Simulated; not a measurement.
# Simulated STM of W(100)-(2x1) missing row, part 2 of 3

Aim: Tersoff-Hamann images and vacuum spectra of W(100)-(2x1) missing row.

Plane-wave DFT, PBE, built-in PAW (the session's first sound run).

So far, work function, upper face (eV): step 2 (relaxing the slab) 3.79.

### 3. Band densities for the images

This step: plane-wave DFT, PBE, built-in PAW; Tersoff-Hamann images.

In the Tersoff-Hamann model the current follows the density of the states between the Fermi level and the bias, at the tip's place. That density is a faint tail, so the mesh is dense, empty bands are added and converged tightly, and narrow windows give the spectrum.

The input, input.yaml:

```yaml
crystal:
  lattice:
    - [6.32, 0.0, 0.0]
    - [0.0, 3.16, 0.0]
    - [0.0, 0.0, 23.32]
  atoms:
    - { symbol: W, position: [0.0, 0.0, 0.3644939966] }
    - { symbol: W, position: [0.5, 0.0, 0.3644939966] }
    - { symbol: W, position: [0.25, 0.5, 0.4322469983] }
    - { symbol: W, position: [0.75, 0.5, 0.4322469983] }
    - { symbol: W, position: [0.0, 0.0, 0.5012345522] }
    - { symbol: W, position: [0.5, 0.0, 0.5022702465] }
    - { symbol: W, position: [0.2470016149, 0.5, 0.5689961356] }
    - { symbol: W, position: [0.7529983851, 0.5, 0.5689961356] }
    - { symbol: W, position: [0.0, 0.0, 0.6277141038] }
kpoints:
  mp_grid: { grid: [10, 20, 1] }
hamiltonian:
  xc: pbe
scf:
  occupations: { method: fermi_dirac, width: 0.05 }
  convergence: { dr2_threshold: 1.0e-09 }
  n_extra_bands: 20
efield:
  axis: 3
  dipole_correction: true
  ramp_position: 0.97
  ramp_width: 0.06
output:
  band_densities:
    - { e_range: [-0.2, 0] }
    - { e_range: [-0.7, 0] }
    - { e_range: [-1.5, 0] }
    - { e_range: [0, 0.2] }
    - { e_range: [0, 0.7] }
    - { e_range: [0, 1.5] }
    - { e_range: [-2.0, -1.8] }
    - { e_range: [-1.8, -1.6] }
    - { e_range: [-1.6, -1.4] }
    - { e_range: [-1.4, -1.2] }
    - { e_range: [-1.2, -1.0] }
    - { e_range: [-1.0, -0.8] }
    - { e_range: [-0.8, -0.6] }
    - { e_range: [-0.6, -0.4] }
    - { e_range: [-0.4, -0.2] }
    - { e_range: [0.2, 0.4] }
    - { e_range: [0.4, 0.6] }
    - { e_range: [0.6, 0.8] }
    - { e_range: [0.8, 1.0] }
    - { e_range: [1.0, 1.2] }
    - { e_range: [1.2, 1.4] }
    - { e_range: [1.4, 1.6] }
    - { e_range: [1.6, 1.8] }
    - { e_range: [1.8, 2.0] }
  band_residual_tolerance: 0.0001
  dos: { projected: true, e_range: [-5, 4] }
  write_potential: true
  write_density: true
  volumetric_format: npy
```

Launch:

```console
> dft run input.yaml --threads 4 --pin off --max-ram 6144MiB --backend cpu --events-out ev --progress --plain --runs-dir out
```

Numbers of over 12 decimals in the logs are rounded to 6 here.

Log:

```text
[...]
Crystal: 9 atoms, lattice volume = 465.728 Å³
Basis set: ecut = 420 eV, 9147 PW (Γ)
Bands: 83, of which v1, the nominal top of the filled ones, is band 63 counted from 1 (62 counted from 0)
Symmetry: 4 space group operations
[...]
k-points: 66 of 200
[...]
SCF iter   1: F=—  HF=-93453.335776 eV  |F-HF|=—  |Δ(HF+E_count)|=         —  Δρ=7.76e-3  dr2=3.49e0  ethr=1.77e-3  p=-0.005 e·Å  D=-1.84e-3 V/Å  ΔV_dip=0.04 eV  dr2_dipole=8.40e-1  V_vac-E_F(+/−)=4.44/4.39 eV  ⟨swp⟩=8.8  Hψ=25474  notcnv=0  defer=179
[...]
SCF iter  11: F=-93453.186527 eV  HF=-93453.186527 eV  |F-HF|=1.50e-9  |Δ(HF+E_count)|=   3.87e-9  Δρ=3.09e-7  dr2=5.67e-10  ethr=1.00e-12  p=0.045 e·Å  D=1.73e-2 V/Å  ΔV_dip=-0.40 eV  dr2_dipole=7.49e-12  V_vac-E_F(+/−)=3.76/4.16 eV  ⟨swp⟩=18.5  Hψ=22918  notcnv=0
SCF 1 converged in 11 iterations: F = -93453.186527 eV  dr2 = 5.67e-10
[...]
NSCF: frozen V_eff on 18 k-points
efield: sawtooth ramp at fractional position 0.9700 (kept from the solve that this one continues, or follows in the run), width 0.0600; the density the first Hamiltonian is built on has a dipole p = 0.045 e·Å; the dipole correction subtracts the counter field D = 1.73e-2 V/Å, which shifts the + side's vacuum level by -0.40 eV against the − side's; the planar-averaged density in the ramp window peaks in size at 1.0e-6 e/Å³
WARN: The output density's exchange-correlation potential varies sharply where the density is thin. Do not read a vacuum level from v_tot or v_xc, or from such a field of the output density. On a cell that repeats whose density bears no net charge and no dipole along the vacuum's axis use v_es (v_loc + v_h of the components); under efield.dipole_correction with no amplitude use v_es + v_field, which holds any externa [...]
SCF converged after 11 iterations
Free energy (F): -93453.186527 eV
[...]
Internal energy: -93453.102468 eV  (E = F + TS)
E sigma→0 (E₀):  -93453.144497 eV
Entropy (-TS):   -0.084059 eV (-9.340 meV/atom)
Fermi energy:    4.213879 eV
Dipole field:    D = 0.017331 V/Å  (p = 0.044607 e·Å, saw-weighted, corrected)
Work function:   Φ+ = 3.7559 eV   Φ− = 4.1601 eV
[...]
--- Band table (eV; the first three rows and the last of 66) ---
  k-point 0: bands = [... 59 lower, 3.7178, 3.8179, 3.8489, 3.9204, 4.3328, 4.3409, 4.4402, 4.8442, ... 16 higher]
  k-point 1: bands = [... 59 lower, 3.6474, 3.8072, 3.9565, 4.0172, 4.2117, 4.3615, 4.5750, 4.7498, ... 16 higher]
  k-point 2: bands = [... 59 lower, 3.8518, 3.8545, 3.9175, 4.1358, 4.2035, 4.2892, 4.6854, 4.8337, ... 16 higher]
  k-point 65: bands = [... 59 lower, 3.2138, 3.9777, 4.0083, 4.3130, 4.3916, 4.9926, 5.0269, 5.5047, ... 16 higher]
--- Band densities, each state counted as filled ---
  window                                       electrons  max residual (eV)  cut levels
  e_range: [-0.2, 0]                            2.310000             4.9e-6           0
  e_range: [-0.7, 0]                            6.900000             4.9e-6           0
  e_range: [-1.5, 0]                           14.150000             4.9e-6           0
  e_range: [0, 0.2]                             1.910000             4.7e-5           0
  e_range: [0, 0.7]                             5.690000             4.7e-5           0
  e_range: [0, 1.5]                            13.360000             4.7e-5           0
  e_range: [-2, -1.8]                           2.420000             3.1e-6           0
  e_range: [-1.8, -1.6]                         2.140000             2.9e-6           0
  e_range: [-1.6, -1.4]                         2.090000             2.8e-6           0
  e_range: [-1.4, -1.2]                         1.820000             2.7e-6           0
  e_range: [-1.2, -1]                           2.120000             3.1e-6           0
  e_range: [-1, -0.8]                           1.490000             3.3e-6           0
  e_range: [-0.8, -0.6]                         1.430000             3.0e-6           0
  e_range: [-0.6, -0.4]                         1.370000             3.3e-6           0
  e_range: [-0.4, -0.2]                         2.550000             3.0e-6           0
  e_range: [0.2, 0.4]                           1.680000             4.4e-5           0
  e_range: [0.4, 0.6]                           1.320000             4.5e-5           0
  e_range: [0.6, 0.8]                           1.990000             4.5e-5           0
  e_range: [0.8, 1]                             1.700000             3.5e-5           0
  e_range: [1, 1.2]                             1.500000             3.5e-5           0
  e_range: [1.2, 1.4]                           2.240000             3.5e-5           0
  e_range: [1.4, 1.6]                           2.430000             3.4e-5           0
  e_range: [1.6, 1.8]                           2.790000             3.4e-5           0
  e_range: [1.8, 2]                             2.350000             3.2e-5           0
```

Run time: 4 min. Hardware: 4 threads of Arm Neoverse N1, shared host; peak memory 2.8 GiB.

Numbers from this step:

| Quantity | Value |
| --- | --- |
| energy at zero smearing | -93453.1445 eV |
| work function, upper face | 3.756 eV |
| work function, lower face | 4.160 eV |
| dipole along the normal | 0.04461 e·Å |
| decay constant at -0.2 V | 1.037 Å⁻¹ |
| decay constant at -0.7 V | 1.067 Å⁻¹ |
| decay constant at -1.5 V | 1.104 Å⁻¹ |
| decay constant at +0.2 V | 0.9829 Å⁻¹ |
| decay constant at +0.7 V | 0.9646 Å⁻¹ |
| decay constant at +1.5 V | 0.9268 Å⁻¹ |
| step between the vacuum levels | -0.4042 eV |

Tip height over the top atom over a1 and a2. Constant current at the density 3.076e-05 e/Å^3, sample bias +0.2 V.

Values in Å, 12 rows by 16 columns, each cell a mean:
```
4.20 4.18 4.12 4.04 3.94 3.82 3.71 3.64 3.63 3.68 3.78 3.90 4.01 4.10 4.17 4.20
4.21 4.19 4.13 4.05 3.94 3.82 3.72 3.64 3.63 3.69 3.78 3.90 4.01 4.10 4.17 4.20
4.21 4.19 4.13 4.05 3.95 3.83 3.73 3.65 3.64 3.69 3.79 3.91 4.02 4.11 4.18 4.21
4.22 4.20 4.14 4.06 3.95 3.83 3.73 3.65 3.64 3.70 3.79 3.91 4.02 4.11 4.18 4.21
4.22 4.20 4.14 4.06 3.96 3.84 3.74 3.66 3.65 3.71 3.80 3.92 4.03 4.12 4.19 4.22
4.22 4.20 4.15 4.07 3.96 3.84 3.74 3.66 3.65 3.71 3.80 3.92 4.03 4.12 4.19 4.22
4.22 4.20 4.15 4.07 3.96 3.84 3.74 3.66 3.65 3.71 3.80 3.92 4.03 4.12 4.19 4.22
4.22 4.20 4.14 4.06 3.96 3.84 3.74 3.66 3.64 3.70 3.80 3.92 4.03 4.12 4.18 4.21
4.21 4.19 4.14 4.06 3.95 3.83 3.73 3.65 3.64 3.70 3.79 3.91 4.02 4.11 4.18 4.21
4.21 4.19 4.13 4.05 3.94 3.82 3.72 3.64 3.63 3.69 3.78 3.90 4.02 4.10 4.17 4.20
4.20 4.18 4.13 4.05 3.94 3.82 3.72 3.64 3.63 3.68 3.78 3.90 4.01 4.10 4.17 4.20
4.20 4.18 4.12 4.04 3.94 3.82 3.71 3.64 3.63 3.68 3.78 3.90 4.01 4.10 4.17 4.20
```
Columns: a1 from 0 to 0.978; rows upwards: a2 from 0 to 0.958.

Tip height over the top atom over a1 and a2. Constant current at the density 1.397e-04 e/Å^3, sample bias +0.7 V.

Values in Å, 12 rows by 16 columns, each cell a mean:
```
4.31 4.28 4.20 4.09 3.92 3.70 3.47 3.25 3.21 3.39 3.61 3.85 4.03 4.16 4.26 4.30
4.30 4.28 4.20 4.08 3.92 3.70 3.47 3.25 3.21 3.39 3.61 3.85 4.03 4.16 4.26 4.30
4.30 4.27 4.20 4.08 3.92 3.70 3.47 3.25 3.22 3.39 3.61 3.85 4.03 4.16 4.25 4.30
4.30 4.27 4.19 4.08 3.91 3.70 3.47 3.26 3.22 3.39 3.61 3.85 4.03 4.16 4.25 4.29
4.30 4.27 4.19 4.08 3.91 3.70 3.47 3.26 3.22 3.39 3.61 3.84 4.03 4.16 4.25 4.29
4.30 4.27 4.19 4.08 3.91 3.70 3.47 3.26 3.23 3.39 3.61 3.84 4.03 4.16 4.25 4.29
4.30 4.27 4.19 4.08 3.91 3.70 3.47 3.26 3.23 3.39 3.61 3.84 4.03 4.16 4.25 4.29
4.30 4.27 4.19 4.08 3.91 3.70 3.47 3.26 3.22 3.39 3.61 3.85 4.03 4.16 4.25 4.29
4.30 4.27 4.20 4.08 3.92 3.70 3.47 3.25 3.22 3.39 3.61 3.85 4.03 4.16 4.25 4.29
4.30 4.28 4.20 4.08 3.92 3.70 3.47 3.25 3.21 3.39 3.61 3.85 4.03 4.16 4.26 4.30
4.30 4.28 4.20 4.09 3.92 3.70 3.47 3.25 3.21 3.39 3.61 3.85 4.03 4.16 4.26 4.30
4.31 4.28 4.20 4.09 3.92 3.70 3.47 3.25 3.21 3.39 3.61 3.85 4.03 4.16 4.26 4.30
```
Columns: a1 from 0 to 0.978; rows upwards: a2 from 0 to 0.958.

Tip height over the top atom over a1 and a2. Constant current at the density 1.445e-05 e/Å^3, sample bias -0.2 V.

Ten even steps from '_' (3.52 Å) to '@' (4.27 Å):
```
@@%%%%####**++--::..________..--==++**##%%%%%%
@@%%%%%%##**++--::..________..--==++**##%%%%@@
@@@@%%%%##**++--::..________::--==++**##%%%%@@
@@@@%%%%##**++==::..______..::--==++**##%%@@@@
@@@@%%%%##**++==::..______..::--==**##%%%%@@@@
@@@@@@%%##**++==--..______..::--==**##%%%%@@@@
@@@@@@%%##**++==--..______..::--++**##%%%%@@@@
@@@@@@%%##**++==--::..____..::--++**##%%@@@@@@
@@@@@@%%%%##++==--::..____..::==++**##%%@@@@@@
@@@@@@%%%%##**==--::..____..::==++**##%%@@@@@@
@@@@@@%%%%##**==--::..____..::==++**##%%@@@@@@
@@@@@@%%%%##**==--::..____..::==++**##%%@@@@@@
@@@@@@%%%%##**==--::..____..::==++**##%%@@@@@@
@@@@@@%%%%##**==--::..____..::==++**##%%@@@@@@
@@@@@@%%%%##++==--::..____..::==++**##%%@@@@@@
@@@@@@%%##**++==--::..____..::--++**##%%@@@@@@
@@@@@@%%##**++==--..______..::--++**##%%%%@@@@
@@@@@@%%##**++==--..______..::--==**##%%%%@@@@
@@@@%%%%##**++==::..______..::--==**##%%%%@@@@
@@@@%%%%##**++==::..______..::--==++**##%%@@@@
@@@@%%%%##**++--::..________::--==++**##%%%%@@
@@%%%%%%##**++--::..________..--==++**##%%%%@@
@@%%%%####**++--::..________..--==++**##%%%%%%
%%%%%%####**++--::..________..--==++**##%%%%%%
```
Columns: a1 from 0 to 0.978; rows upwards: a2 from 0 to 0.958.

Tip height over the top atom over a1 and a2. Constant current at the density 5.110e-05 e/Å^3, sample bias -1.5 V.

Values in Å, 12 rows by 16 columns, each cell a mean:
```
4.21 4.19 4.12 4.03 3.90 3.74 3.59 3.46 3.44 3.54 3.68 3.85 3.99 4.09 4.17 4.21
4.22 4.20 4.13 4.04 3.91 3.75 3.60 3.47 3.45 3.55 3.69 3.86 4.00 4.10 4.18 4.22
4.24 4.21 4.15 4.06 3.93 3.77 3.62 3.49 3.47 3.57 3.71 3.87 4.02 4.12 4.20 4.23
4.25 4.23 4.17 4.07 3.94 3.78 3.63 3.50 3.48 3.58 3.73 3.89 4.03 4.14 4.21 4.25
4.26 4.24 4.18 4.09 3.96 3.80 3.64 3.51 3.49 3.59 3.74 3.90 4.04 4.15 4.23 4.26
4.27 4.25 4.18 4.09 3.96 3.80 3.65 3.52 3.50 3.60 3.74 3.91 4.05 4.15 4.23 4.27
4.27 4.25 4.18 4.09 3.96 3.80 3.65 3.52 3.50 3.60 3.74 3.91 4.05 4.15 4.23 4.26
4.26 4.24 4.17 4.08 3.95 3.79 3.64 3.51 3.49 3.59 3.73 3.90 4.04 4.14 4.22 4.25
4.25 4.22 4.16 4.07 3.94 3.78 3.62 3.49 3.47 3.57 3.72 3.88 4.02 4.13 4.21 4.24
4.23 4.21 4.14 4.05 3.92 3.76 3.61 3.48 3.46 3.56 3.70 3.87 4.01 4.11 4.19 4.22
4.22 4.19 4.13 4.03 3.90 3.74 3.59 3.47 3.45 3.54 3.69 3.85 3.99 4.10 4.18 4.21
4.21 4.19 4.12 4.03 3.90 3.74 3.59 3.46 3.44 3.54 3.68 3.84 3.98 4.09 4.17 4.20
```
Columns: a1 from 0 to 0.978; rows upwards: a2 from 0 to 0.958.

Density over a1 and a2. Constant height 4 Å over the top atom, sample bias -0.7 V.

Ten even steps from '_' (1.31 × 1e-5 e/Å³) to '@' (5.55 × 1e-5 e/Å³):
```
####**++==--::....____________..::--==++****##
####**++==--::....____________..::--==++**####
####****++--::....____________..::--==++**####
%%####**++==::....____________..::--==++**####
%%%%##**++==--::..____________..::--==++####%%
%%%%##**++==--::..____________..::--==**##%%%%
@@%%%%##++==--::..__________....::--++**##%%%%
@@@@%%##**==--::..__________....::==++**##%%@@
@@@@%%##**==--::..__________....::==++**%%@@@@
@@@@%%##**==--::..__________....--==++##%%@@@@
@@@@%%##**++--::..__________..::--==++##%%@@@@
@@@@%%##**++--::..__________..::--==++##%%@@@@
@@@@%%##**++--::..__________..::--==++##%%@@@@
@@@@%%##**==--::..__________....--==++##%%@@@@
@@@@%%##**==--::..__________....::==++**%%@@@@
@@@@%%##**==--::..__________....::==++**##%%@@
@@%%%%##++==--::..__________....::--++**##%%%%
%%%%##**++==--::..____________..::--==**##%%%%
%%%%##**++==--::..____________..::--==++####%%
%%####**++==::....____________..::--==++**####
####****++--::....____________..::--==++**####
####**++==--::....____________..::--==++**####
####**++==--::....____________..::--==++****##
####**++==--::....____________..::--==++****##
```
Columns: a1 from 0 to 0.978; rows upwards: a2 from 0 to 0.958.

Table of local density of states 4 A over the top atom by energy, zero at the Fermi level; values in e/(Å³ eV):

```tsv
energy (eV)	mean over the cell	over W (atom 9)
-1.90	7.2e-6	8.3e-6
-1.70	4.7e-6	8.8e-6
-1.50	1.1e-5	2.2e-5
-1.30	2.5e-5	5.2e-5
-1.10	3.1e-5	5.4e-5
-0.90	3.2e-5	5.8e-5
-0.70	2.0e-5	3.2e-5
-0.50	3.8e-5	5.6e-5
-0.30	3.0e-5	4.1e-5
-0.10	7.2e-5	1.1e-4
0.10	1.5e-4	2.3e-4
0.30	1.8e-4	3.6e-4
0.50	2.8e-4	5.4e-4
0.70	6.2e-4	0.00122
0.90	4.8e-4	9.6e-4
1.10	1.2e-4	2.6e-4
1.30	1.6e-4	3.7e-4
1.50	2.1e-4	4.3e-4
1.70	2.1e-4	4.7e-4
1.90	2.1e-4	4.2e-4
```

States from 0 to 0.2 eV. Table of planar mean of the window's density by height over the top atom:

```tsv
height over the top atom (Å)	planar mean of the window's density (e/Å³)
1.50	0.00292
1.75	0.00197
2.00	0.00129
2.25	8.3e-4
2.50	5.3e-4
2.75	3.4e-4
3.00	2.1e-4
3.25	1.3e-4
3.50	8.2e-5
3.75	5.0e-5
4.00	3.1e-5
4.25	1.9e-5
4.50	1.1e-5
4.75	6.9e-6
5.00	4.1e-6
5.25	2.5e-6
5.50	1.5e-6
5.75	8.9e-7
6.00	5.3e-7
6.25	3.2e-7
6.50	1.9e-7
6.75	1.1e-7
7.00	6.8e-8
```

Projected DOS per atom over height of the atomic layer and energy from the Fermi level. Layers: W2 W2 W2 W2 W from below.

Ten even steps from '_' (0.32 states/eV) to '@' (2.55 states/eV), each cell a mean:
```
::====--==
..--++----
::--====--
==----==--
##--==----
==..::::==
--....::##
--____..==
##..__::--
@@..__::::
==____::--
--..::::**
--::::--++
==------**
----::--++
==++==++++
--++++**==
__::::::..
..==--::::
----::....
__..::....
__::--::__
```
Columns: height of the atomic layer (Å) from 8.5 to 14.6 (not evenly spaced); rows upwards: energy from the Fermi level (eV) from -4.97 to 3.22.

Band density in the ca plane at fractional y = 0.000, with atoms of W within 0.2 Å of it.

Ten steps, logarithmic in the rise over the least value, from '0' (0.000 Å⁻³) to '9' (0.082 Å⁻³), each cell a mean:
```
00000012345799996433566653124667543211000000
00000012346899986433455542124666533210000000
00000011345788765323344332235554332110000000
00000011345676543223333332345543221100000000
00000011245676543223343444444433211100000000
00000001245788765433454555544332111000000000
00000001246899997533575665443221110000000000
00000001235899997433576764322211110000000000
00000001235799986433466663221111110000000000
00000001245899997533676675432221110000000000
00000001246798886433464565543322111000000000
00000011245677654333344455544432211000000000
00000011245676542223333333344443221100000000
00000011345677654323343322245554322110000000
00000012345788886433444432134565432210000000
00000012345899997433566653124667643211000000
00000012345799986434555663125666543211000000
```
Columns run along c (16.0 Å, from fractional 0.16 to 0.84 of the cell), rows up along a (6.3 Å). Atoms in or near the plane, at fractional coordinates: W at (0.36, 0.00), W at (0.36, 0.50), W at (0.50, 0.00), W at (0.50, 0.50), W at (0.63, 0.00).

Band density in the ca plane at fractional y = 0.000, with atoms of W within 0.2 Å of it.

Ten steps, logarithmic in the rise over the least value, from '0' (0.00 Å⁻³) to '9' (0.23 Å⁻³), each cell a mean:
```
00000012346899997534566664235677643210000000
00000012346899987433565553235666642210000000
00000012346788765433344433235554432110000000
00000012345676643323333333344443221100000000
00000012345676543323333344444432211000000000
00000012346788775433344455544322111000000000
00000012346899997533465565543221110000000000
00000012356899997533576665432211100000000000
00000012356899997533566665432211100000000000
00000012356899997533566665443221110000000000
00000012346788886433454555543322110000000000
00000012345777654333333444444332211000000000
00000012345676543223333333344433221100000000
00000012345677654323343332235544322100000000
00000012346788886433454543235665532110000000
00000012346899997533566654235677643210000000
00000012346899997434566664235667543210000000
```
Columns run along c (16.0 Å, from fractional 0.16 to 0.84 of the cell), rows up along a (6.3 Å). Atoms in or near the plane, at fractional coordinates: W at (0.36, 0.00), W at (0.36, 0.50), W at (0.50, 0.00), W at (0.50, 0.50), W at (0.63, 0.00).

[end of part 2 of 3]

[Logs are printed without paths, hosts, clocks, repeated set-up lines and the standing remarks that a program may print on its own settings, such as how far it seeks lower states.]

[Hosts, paths, dates, database ids (printed as entryN), source tags and the programs' standing remarks are cut or masked in the printed files.]
